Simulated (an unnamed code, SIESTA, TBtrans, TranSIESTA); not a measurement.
# Transport through 2 layers of graphene between Cu(111) leads, 3.35 Å off each face (relaxed at zero bias, lead layers held), part 3 of 6

A study of how the conductance of 2 layers of graphene between Cu(111) leads, 3.35 Å off each face (relaxed at zero bias, lead layers held) changes with the level of theory. The current runs along the third cell vector; the first and last atoms are layers of the leads.

SIESTA 5.4.2, the unnamed code, TranSIESTA 5.4.2 and TBtrans 5.4.2; PBE, numerical atomic orbitals (DZP), PseudoDojo norm-conserving files converted to PSML; other levels are named step by step (the session's first sound run).

So far, transmission at the Fermi level: step 3 (the same cell by plane waves) 8.0e-4.

In doubt: a PseudoDojo file used here is known to give poor structures and forces, which bears on pressures, cells, forces and phonons.

### Step 5. Self-consistent junction, 0 V, case PBE, DZP

This step: PBE, numerical atomic orbitals (DZP), PseudoDojo norm-conserving files converted to PSML; open system by non-equilibrium Green functions (TranSIESTA 5.4.2).

System of this step: 2 layers of graphene between Cu(111) leads, 3.35 Å off each face as built, then relaxed. The cell holds 18 atoms: 14 Cu and 4 C. Cell: a = 2.574 Å, b = 2.574 Å, c = 37.350 Å, α = 90.0°, β = 90.0°, γ = 60.0°. Regions: left electrode layer, 3 atoms (3 Cu); scattering region, 12 atoms (8 Cu and 4 C); right electrode layer, 3 atoms (3 Cu). The structure's axis is c.

Now the junction itself. A periodic cycle gives a start, then the density is found from Green functions with open boundaries, summed on a complex contour that starts below the deepest valence shell.

Input file DEV.fdf:

```
SystemLabel DEV
NumberOfAtoms 18
NumberOfSpecies 2
%block ChemicalSpeciesLabel
  1 29 Cu
  2 6 C
%endblock ChemicalSpeciesLabel
LatticeConstant 1.0 Ang
%block LatticeVectors
  2.573869 0.000000 0.000000
  1.286934 2.229036 0.000000
  0.000000 0.000000 37.350215
%endblock LatticeVectors
AtomicCoordinatesFormat Ang
%block AtomicCoordinatesAndAtomicSpecies
  0.000000 0.000000 1.050777 1
  1.286934 0.743012 3.152332 1
  2.573869 1.486024 5.253887 1
  -0.000037 -0.000002 7.360303 1
  1.286852 0.742957 9.429787 1
  2.572601 1.485295 11.483334 1
  2.573850 1.486004 14.829803 2
  -0.000021 -0.000021 14.826958 2
  1.286950 0.743022 18.312243 2
  2.573885 1.486034 18.313017 2
  1.285355 0.742094 21.666719 1
  2.574244 1.486231 23.714092 1
  0.001858 0.001064 25.777846 1
  1.287611 0.743914 27.872497 1
  2.573875 1.486019 29.985152 1
  0.000000 0.000000 32.096327 1
  1.286934 0.743012 34.197882 1
  2.573869 1.486024 36.299437 1
%endblock AtomicCoordinatesAndAtomicSpecies
XC.Functional GGA
XC.Authors PBE
PAO.BasisSize DZP
PAO.EnergyShift 0.01 Ry
PAO.SplitNorm 0.15
Mesh.Cutoff 300 Ry
ElectronicTemperature 300 K
Spin non-polarized
MaxSCFIterations 200
SCF.MustConverge true
SCF.DM.Tolerance 0.002
SCF.H.Tolerance 0.03 eV
TS.SCF.DM.Tolerance 0.0001
TS.SCF.H.Tolerance 2.205e-04 Ry
SCF.Mixer.Method Pulay
SCF.Mixer.Weight 0.05
SCF.Mixer.History 10
WriteMullikenPop 1
%block kgrid.MonkhorstPack
  10 0 0 0.0
  0 10 0 0.0
  0 0 2 0.0
%endblock kgrid.MonkhorstPack
%block TS.Elecs
  Left
  Right
%endblock TS.Elecs
%block TS.Elec.Left
  HS ELEC.TSHS
  DM-init bulk
  chemical-potential Left
  semi-inf-direction -A3
  electrode-position 1
  bulk true
  Eta 0.0001 eV
  Out-of-core true
  tbt.Out-of-core false
%endblock TS.Elec.Left
%block TS.Elec.Right
  HS ELEC.TSHS
  DM-init bulk
  chemical-potential Right
  semi-inf-direction +A3
  electrode-position end -1
  bulk true
  Eta 0.0001 eV
  Out-of-core true
  tbt.Out-of-core false
%endblock TS.Elec.Right
%block TS.ChemPots
  Left
  Right
%endblock TS.ChemPots
%block TS.ChemPot.Left
  mu V/2
  contour.eq
    begin
      C-Left
      T-Left
    end
%endblock TS.ChemPot.Left
%block TS.Contour.C-Left
  part circle
  from -130.0 eV + V/2 to -10 kT + V/2
  points 40
  method g-legendre
%endblock TS.Contour.C-Left
%block TS.Contour.T-Left
  part tail
  from prev to inf
  points 10
  method g-fermi
%endblock TS.Contour.T-Left
%block TS.ChemPot.Right
  mu -V/2
  contour.eq
    begin
      C-Right
      T-Right
    end
%endblock TS.ChemPot.Right
%block TS.Contour.C-Right
  part circle
  from -130.0 eV - V/2 to -10 kT - V/2
  points 40
  method g-legendre
%endblock TS.Contour.C-Right
%block TS.Contour.T-Right
  part tail
  from prev to inf
  points 10
  method g-fermi
%endblock TS.Contour.T-Right
TS.Elecs.Neglect.Principal true
TS.Contours.Eq.Pole 2.5 eV
%block TS.Contours.nEq
  neq
%endblock TS.Contours.nEq
%block TS.Contour.nEq.neq
  part line
  from -|V|/2 - 5 kT to |V|/2 + 5 kT
  delta 0.02 eV
  method mid-rule
%endblock TS.Contour.nEq.neq
Diag.ParallelOverK true
SaveElectrostaticPotential true
DM.UseSaveDM true
SolutionMethod transiesta
TS.Voltage 0 eV
TS.SCF.dQ.Converge false
TS.Contours.nEq.Eta 0.005 eV
```

Launch:

```sh
$ OMP_NUM_THREADS=1 mpirun -n 8 siesta DEV.fdf > dzp.scf0.out
```

What it wrote:

```text
[set-up: chosen lines alone; mixer, timer, moment and ruler lines and repeats of a warning are left out throughout]
                           *  WELCOME TO SIESTA  *
reinit: Reading from file DEV.fdf
reinit: System Label: DEV
Semicore shell(s) with  8 electrons included in the valence for Cu
# WARNING: This information might be incomplete!
siesta: System type = bulk
initatomlists: Number of atoms, orbitals, and projectors:     18   318   284
redata: Spin configuration                          = none
redata: Mesh Cutoff                                 =   300.0000 Ry
redata: Max. number of SCF Iter                     =      200
Total number of electrons:   282.000000
siesta: k-grid: Number of k-points = 116
Electrode: Left has very few k-points in the semi-infinite direction, at least 20 is recommended.
ts: Voltage                                         =    0.0000 Volts
ts: Electronic temperature                          =  300.000000 K
ts: Solution method                                 =    BTD
ts:           >> Electrodes <<
ts: >> Left
ts:   Semi-infinite direction for electrode         = negative wrt. E3
ts:   Chemical shift                                =    0.000000 eV
ts:   Electronic temperature                        =  300.000000 K
ts:   Bulk H, S in electrode region                 =    T
ts: >> Right
ts:   Semi-infinite direction for electrode         = positive wrt. E3
ts:   Chemical shift                                =    0.000000 eV
ts:   Electronic temperature                        =  300.000000 K
ts:   Bulk H, S in electrode region                 =    T
ts:            >> Residual contour <<
ts:    Number of poles                              =   16
ts:          >> Equilibrium contour <<
 Left principal cell is perfect!
 Right principal cell is perfect!
Attempting to read DM, EDM from TSDE file... Failed...
Attempting to read DM from file... Failed...
transiesta: Initialization run using siesta
InitMesh: MESH = 24 x 24 x 400 = 230400
InitMesh: Mesh cutoff (required, used) =   300.000   316.983 Ry
[...]
iscf     Eharris(eV)        E_KS(eV)     FreeEng(eV)     dDmax    Ef(eV) dHmax(eV)
   scf:    1   -61264.182141   -69018.766412   -69018.868749  2.460644  3.267053**********
   scf:    2   439963.434007    85150.319313    85150.307132 42.651600 28.133477**********
   scf:    3  -100878.296515   -69106.349780   -69106.370452 43.066748  2.648578**********
   scf:    4   -72248.768661   -72715.011729   -72715.035070  0.811027  2.261275 63.458578
   scf:    5   -72266.059946   -72623.433796   -72623.456250  0.212611  1.988696244.747932
   scf:    6   -72744.808806   -72721.610446   -72721.635750  0.074700  1.875765189.403741
   scf:    7   -72794.310082   -72798.875254   -72798.896116  0.247050  0.811513 42.830237
   scf:    8   -72820.756281   -72820.613931   -72820.638114  0.175662  0.309857 47.435903
   scf:    9   -72836.478590   -72844.434271   -72844.452471  0.230846 -0.325520 70.239599
   scf:   10   -72857.484734   -72863.659695   -72863.673851  0.263712 -1.775908 31.085885
   scf:   11   -72871.002440   -72868.342218   -72868.352951  0.108227 -2.292900 20.355490
   scf:   12   -72870.109076   -72869.430359   -72869.440207  0.016599 -2.378305  9.734629
[... 37 further cycles ...]
ts-scf:   18   -81604.705297   -81608.815422   -81608.815422  0.071056 -2.622420  2.654749
ts-q:         D        E1        C1        E2        C2         dQ
ts-q:   167.788    56.763     0.216    56.763     0.231 -0.140E-02
ts-scf:   19   -81610.049353   -81609.483996   -81609.483996  0.023988 -2.622420  1.327824
ts-q:   167.791    56.763     0.227    56.763     0.199 -0.201E-01
ts-scf:   20   -81608.717636   -81609.135338   -81609.135338  0.013069 -2.622420  1.205380
ts-q:   167.789    56.763     0.225    56.763     0.215 -0.759E-02
ts-scf:   21   -81609.585564   -81609.360658   -81609.360658  0.006681 -2.622420  0.116234
ts-q:   167.788    56.763     0.226    56.763     0.209 -0.137E-01
ts-scf:   22   -81609.195676   -81609.281986   -81609.281986  0.002400 -2.622420  0.570198
ts-q:   167.788    56.763     0.225    56.763     0.205 -0.180E-01
ts-scf:   23   -81609.131386   -81609.208705   -81609.208705  0.001207 -2.622420  0.835399
ts-q:   167.788    56.763     0.226    56.763     0.207 -0.148E-01
ts-scf:   24   -81609.298428   -81609.252355   -81609.252355  0.001170 -2.622420  0.725228
ts-q:   167.788    56.763     0.225    56.763     0.215 -0.813E-02
ts-scf:   25   -81609.458223   -81609.353524   -81609.353524  0.003027 -2.622420  0.209038
ts-q:   167.788    56.763     0.225    56.763     0.218 -0.508E-02
ts-scf:   26   -81609.434649   -81609.392805   -81609.392805  0.001244 -2.622420  0.014460
ts-q:   167.788    56.763     0.225    56.763     0.218 -0.476E-02
ts-scf:   27   -81609.408426   -81609.400461   -81609.400461  0.000095 -2.622420  0.023620
ts-q:   167.788    56.763     0.225    56.763     0.218 -0.501E-02
ts-scf:   28   -81609.405838   -81609.403273   -81609.403273  0.000138 -2.622420  0.003703
ts-q:   167.788    56.763     0.226    56.763     0.218 -0.491E-02
ts-scf:   29   -81609.417101   -81609.410136   -81609.410136  0.000064 -2.622420  0.002852
SCF Convergence by DM+H criterion
max |DM_out - DM_in|         :     0.0000641940
max |H_out - H_in|      (eV) :     0.0028519937
     Q(TS) - Q(dev)          :    -0.0049050970
SCF cycle converged after 29 iterations
[...]
siesta: E_KS(eV) =           -72869.8697
[...]
Max    0.804886    constrained
[...]
Max    0.804886    constrained
[...]
transiesta: Charge distribution, target =    282.00000
Total charge                  [Q]  :    281.99509
Device                        [D]  :    167.78840
Left                          [E1] :    56.76342
Left                 / device [C1] :     0.22555
Right                         [E2] :    56.76342
Right                / device [C2] :     0.21773
Other                         [O]  :      0.23658
Excess charge                [dQ]  : -4.90510E-03
[...]
siesta: Final energy (eV):
siesta:  Band Struct. =  -10388.427885
siesta:       Kinetic =   33550.377353
siesta:       Hartree =  116946.554868
siesta:         Edftu =       0.000000
siesta:       Eso     =       0.000000
siesta:    Ext. field =       0.000000
siesta:         Exch. =   -8641.063345
siesta:         Corr. =    -466.716086
siesta:     Bulk bias =       0.000000
siesta:   Exch.-corr. =   -9107.779431
siesta:  Ion-electron = -268401.218214
siesta:       Ion-ion =   54142.195753
siesta:       Ekinion =       0.000000
siesta: D3 dispersion =       0.000000
siesta:         Total =  -72869.869671
ts:         E-dN  =       0.000000
ts:     Band Stru =   -6011.131413
ts:       Kinetic =   19362.837541
ts:      Ion-elec = -262953.218867
ts:         Total =  -81609.410136
siesta:         Fermi =      -2.622420
siesta: Atomic forces (eV/Ang):
siesta:      1    0.000000    0.000000   -0.002674
siesta:      2    0.000010   -0.000004    0.073593
siesta:      3    0.000404   -0.000011   -0.247671
siesta:      4   -0.000407   -0.000001    0.407541
siesta:      5    0.001283    0.000921   -0.012998
siesta:      6    0.006528    0.003742    0.002767
siesta:      7   -0.000466   -0.000251   -0.038230
siesta:      8    0.000405    0.000221   -0.046767
siesta:      9   -0.000271   -0.000175    0.031600
siesta:     10    0.000222    0.000144    0.044830
siesta:     11   -0.002799   -0.001670    0.001793
siesta:     12    0.001390    0.000798    0.040865
siesta:     13   -0.000466   -0.000169    0.013734
siesta:     14   -0.000951   -0.001324    0.012434
siesta:     15    0.000104    0.000078   -0.804886
siesta:     16    0.000000    0.000092    0.733451
siesta:     17   -0.000016   -0.000020   -0.181182
siesta:     18    0.000001   -0.000000    0.003000
siesta: ----------------------------------------
siesta:    Tot    0.004970    0.002371    0.031201
[...]
WARNING: BASIS_ENTHALPY and BASIS_HARRIS_ENTHALPY files are deprecated. They will be removed in future releases.
[...]
Mulliken Atomic Populations:
Atom #   charge [q] valence [e]  Species
     1    -0.000000   19.000000  Cu
     2    -0.000494   19.000494  Cu
     3     0.006011   18.993989  Cu
     4    -0.007534   19.007534  Cu
     5    -0.069265   19.069265  Cu
     6     0.038411   18.961589  Cu
     7     0.012967    3.987033  C
     8     0.021807    3.978193  C
     9     0.010191    3.989809  C
    10     0.024552    3.975448  C
    11     0.031734   18.968266  Cu
    12    -0.064128   19.064128  Cu
    13    -0.001886   19.001886  Cu
    14     0.002731   18.997269  Cu
    15    -0.009616   19.009616  Cu
    16     0.010743   18.989257  Cu
    17    -0.001318   19.001318  Cu
    18    -0.000000   19.000000  Cu
--------------------
 Total     0.004905
[...]
Job completed
Job completed
```

Hardware: 8 MPI ranks of Intel Xeon Platinum 8488C (Sapphire Rapids), shared host.

Numbers from this step:

```yaml
orbitals: 318
excess_charge_of_the_open_region: -0.00491 e
```

The open region is not held to a fixed charge; it ends 0.0049 electron under neutrality, which is small.

### Step 6. Transmission at zero bias, case PBE, DZP

This step: PBE, numerical atomic orbitals (DZP), PseudoDojo norm-conserving files converted to PSML; open system by non-equilibrium Green functions (TBtrans 5.4.2).

With the Hamiltonian fixed, the transmission follows on an energy grid along the real axis; no further self-consistency is needed.

Input file TBT.fdf:

```
TS.Voltage 0 eV
%block TBT.k
  20 0 0 0.0
  0 20 0 0.0
  0 0 1 0.0
%endblock TBT.k
%block TBT.Contour.line
  from -1.02 eV to 1.02 eV
  delta 0.04 eV
  method mid-rule
%endblock TBT.Contour.line
TBT.T.Bulk true
TBT.DOS.Gf true
TBT.T.Eig 0
TBT.Elecs.Eta 0.0001 eV
%include DEV.fdf
```

Launch:

```sh
$ OMP_NUM_THREADS=1 mpirun -n 8 tbtrans TBT.fdf > dzp.tbt0.out
```

What it wrote:

```text
[set-up: chosen lines alone; mixer, timer, moment and ruler lines and repeats of a warning are left out throughout]
                           *  WELCOME TO TBtrans  *
reinit: Reading from file TBT.fdf
reinit: System Label: DEV
tbt: Number of transport k-points = 202
tbt: Electronic temperature (reference)             =  300.0000 K
tbt: No applied bias
tbt:           >> Electrodes <<
tbt: >> Left
tbt:   Chemical shift                               =    0.000000 eV
tbt:   Electronic temperature                       =  300.000000 K
tbt:   Electrode self-energy imaginary Eta          =  0.1000E-03 eV
tbt: >> Right
tbt:   Chemical shift                               =    0.000000 eV
tbt:   Electronic temperature                       =  300.000000 K
tbt:   Electrode self-energy imaginary Eta          =  0.1000E-03 eV
ts:              >> TBtrans contour <<
 Left principal cell is perfect!
 Right principal cell is perfect!
Region (12): [A]-device
  [ 4 -- 15 ]
  [ 1 -- 3 ]
  [ 4 -- 6 ]
  [ 16 -- 18 ]
  [ 13 -- 15 ]
Region (6): [TRI] device region
tbt: Estimated file size of DEV.TBT.nc: 12.626 MB
[...]
Currents (ensure entire Fermi function window):
Left -> Right, V [V] / I [A]:  0.00000     V /  0.00000     A
Left -> Right, V [V] / P [W]:  0.00000     V /  0.00000     W
```

This step gave:

```yaml
transmission_at_the_fermi_level: 7.23e-4
open_channels_of_the_lead: 0.8022
conductance: 7.23e-4 G₀
conductance_per_area: 9.77e11 S/m²
```

One spin. Transmission against energy, zero at the Fermi level:

energy (eV), log10 transmission and a bar from the least value:
```
   -1.000       -3.2 
   -0.920       -3.2 
   -0.800       -3.2 
   -0.720       -3.2 
   -0.600       -3.2 
   -0.520       -3.2 
   -0.440       -3.2 #
   -0.320       -3.2 #
   -0.240       -3.2 #
   -0.160       -3.2 #
   -0.040       -3.2 #
    0.000       -3.1 #
    0.040       -3.1 #
    0.160       -3.1 ##
    0.240       -3.1 ##
    0.320       -3.0 ###
    0.440       -2.8 ######
    0.520       -2.6 ########
    0.600       -2.3 #############
    0.720       -1.3 #########################
    0.800       -1.1 #############################
    0.880       -1.0 ##############################
    0.920       -1.1 #############################
    1.000       -1.2 ###########################
```

At the mean Fermi level; k in fractions of b1, b2. Transmission by k, the first 40 of 202 rows:

```
   k1         k2  weight         t
-0.45   1.74e-17   0.005   4.55e-4
 -0.4   3.68e-18   0.005   1.35e-4
-0.35  -1.00e-17   0.005   4.05e-4
 -0.3   1.25e-17   0.005   6.70e-4
-0.25   1.56e-17   0.005  0.001105
 -0.2   1.84e-18   0.005  0.001948
-0.15   6.27e-18   0.005  0.003181
 -0.1   9.21e-19   0.005   0.00365
-0.05   4.61e-19   0.005   2.18e-9
    0          0  0.0025  2.16e-11
  0.5  -3.11e-17  0.0025  0.001202
-0.45       0.05   0.005   8.63e-4
 -0.4       0.05   0.005   9.44e-5
-0.35       0.05   0.005   2.68e-4
 -0.3       0.05   0.005   5.25e-4
-0.25       0.05   0.005   8.21e-4
 -0.2       0.05   0.005  0.001393
-0.15       0.05   0.005  0.002383
 -0.1       0.05   0.005   0.00374
-0.05       0.05   0.005   3.81e-9
    0       0.05   0.005   2.18e-9
 0.05       0.05   0.005   2.17e-9
  0.1       0.05   0.005   3.82e-9
 0.15       0.05   0.005  0.003743
  0.2       0.05   0.005  0.002383
 0.25       0.05   0.005  0.001393
  0.3       0.05   0.005   8.21e-4
 0.35       0.05   0.005   5.25e-4
  0.4       0.05   0.005   2.68e-4
 0.45       0.05   0.005   9.44e-5
  0.5       0.05   0.005   8.63e-4
-0.45        0.1   0.005   3.51e-4
 -0.4        0.1   0.005   2.69e-4
-0.35        0.1   0.005   1.23e-4
 -0.3        0.1   0.005   3.92e-4
-0.25        0.1   0.005   6.20e-4
 -0.2        0.1   0.005   9.39e-4
-0.15        0.1   0.005  0.001574
 -0.1        0.1   0.005  0.002544
-0.05        0.1   0.005   0.00374
```

Mulliken DOS an atom, one spin over height of the atomic layer and energy from the Fermi level.

Ten even steps from '_' (0.002 states/eV) to '@' (0.300 states/eV), each cell a mean:
```
----==----==------==
----++++**++====--==
====++--==++====----
++++++::::**++++==--
**++++____++==****++
==--++____++--====--
----==____==----==--
----==____==----==--
----==____==----==--
----++____++----====
--==++____++==--====
==++++____++++==--++
++++++____******====
%%**++____++++##**++
++====____====++**++
==--==____==--======
==--==____==--==++==
====++____++========
==++++____++++==++++
++****____**##**==++
@@%%**____++**%%**++
++++==____++++##%%%%
```
Columns: height of the atomic layer (Å) from 7.36 to 30.0 (not evenly spaced); rows upwards: energy from the Fermi level (eV) from -1 to 1.

One spin. Table of open channels of the lead by energy, zero at the Fermi level:

```
energy (eV)  open channels of the lead
     -1.000                      0.617
     -0.920                      0.652
     -0.880                      0.682
     -0.800                      0.682
     -0.720                      0.712
     -0.640                      0.712
     -0.600                      0.712
     -0.520                      0.697
     -0.440                      0.727
     -0.360                      0.727
     -0.320                      0.757
     -0.240                      0.802
     -0.160                      0.802
     -0.120                      0.802
     -0.040                      0.802
      0.000                      0.802
      0.040                      0.802
      0.120                      0.802
      0.160                      0.787
      0.240                      0.787
      0.320                      0.787
      0.360                      0.787
      0.440                      0.817
      0.520                      0.817
      0.600                      0.877
      0.640                      0.847
      0.720                      0.847
      0.800                      0.847
      0.880                      0.847
      0.920                      0.847
      1.000                      0.832
```

One spin; device region. Table of density of states, device by energy, zero at the Fermi level; read off at these points:

```
energy (eV)  density of states, device (states/eV)
     -1.000                                   1.17
     -0.960                                   1.94
     -0.920                                   1.40
     -0.880                                   1.91
     -0.800                                   1.57
     -0.720                                   1.28
     -0.600                                   1.11
     -0.520                                   1.03
     -0.440                                   1.10
     -0.320                                   1.24
     -0.280                                   1.66
     -0.240                                   1.59
     -0.160                                   1.39
     -0.040                                   1.21
      0.000                                   1.17
      0.040                                   1.12
      0.160                                   1.01
      0.240                                  0.967
      0.320                                  0.932
      0.440                                   1.11
      0.520                                   1.06
      0.600                                   1.64
      0.720                                   1.56
      0.800                                   1.66
      0.880                                   2.21
      0.920                                   1.45
      1.000                                   1.33
```

The conductance is 7.2e-4 G0. By hand: With G0 = 2e²/h = 77.48 µS, G = 7.2e-4 × 77.48 µS = 0.0561 µS, a resistance of 17.8 MΩ a cell. Per area that is a resistance of 1.02 Ω µm². The largest transmission lies at k = (0.15, 0.10), 0.0037.

(Continued in part 4 of 6.)

[Logs are printed without paths, hosts, clocks, repeated set-up lines and the standing remarks that a program may print on its own settings, such as how far it seeks lower states.]

[Hosts, paths, dates, database ids (printed as entryN), source tags and the programs' standing remarks are cut or masked in the printed files.]

[The hand estimate by Mott's formula is printed only where it lies within 25 % of the full integral.]
